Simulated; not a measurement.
Entries from a set of simulations; values are calculated unless marked as measured.

**Random alloy of the monoclinic HfO2 with Si on Hf sites line, x = 0.1562 (96 atoms): geometry optimisation**

The cell holds 96 atoms: 27 Hf, 5 Si and 64 O. Cell: a = 10.203 Å, b = 10.139 Å, c = 10.847 Å, α = 89.6°, β = 98.8°, γ = 89.9°. It derives from HfO2 (monoclinic HfO2 with Si on Hf sites) and SiO2, repeated 2×2×2. monoclinic HfO2 with Si on Hf sites: 96 atoms, 5 of 32 Hf sites given to Si at random, cell and internal coordinates interpolated linearly between the end members (Vegard's rule), displaced by a Gaussian of 0.02 Å. Lattice constants are starting values near those of PBE; then relaxed.

```
method                                           : Kohn-Sham DFT, PBE, PAW (set soft_2), plane waves (and 3 further levels or steps)
program                                          : unnamed code
settings of one run                              : cutoff 420 eV, 2×2×2 k-mesh, Fermi-Dirac occupations, smearing width 0.025 eV, threads 5, repeats 1×1×1, PAW set soft 2
cost                                             : 8 runs, 2.8 min in all on 1 × NVIDIA H100 80GB HBM3 with 5 threads of AMD EPYC 7R13 (Zen 3), shared host (the runs of this entry)
notes                                            : Between filled and empty levels lie 3.96 eV (on the run’s k-points); a semilocal functional tends to put such gaps too low. The host structure and its lattice constant were typed by rule, without a check against the phase diagram. Spin–orbit coupling is left out, which matters for the levels of the heavy elements.
energy change in the relaxation                  : -141.2 meV/atom
r.m.s. displacement                              : 0.315 Å
largest displacement                             : 0.816 Å
free energy per atom                             : -4834.6393 eV/atom
density                                          : 8.961 g/cm³
pressure                                         : 0.01196 GPa
r.m.s. force component                           : 0.00188 eV/Å
spacing of highest filled and lowest empty level : 3.958 eV
wall time of the 8 DFT runs                      : 2.8 min
```

Relaxation lowers the energy by 141 meV/atom and moves atoms by 0.32 Å r.m.s.; the r.m.s. force component goes from 0.90 to 0.0019 eV/Å. Displacements are taken in the final cell, so they leave out its strain. By the final cutoffs 0 of 211 bonded pairs parted and 3 joined. The cell grew by 2.4 % in volume.

[Logs are printed without paths, hosts, clocks, repeated set-up lines and the standing remarks that a program may print on its own settings, such as how far it seeks lower states.]

[Hosts, paths, dates, database ids (printed as entryN), source tags and the programs' standing remarks are cut or masked in the printed files.]
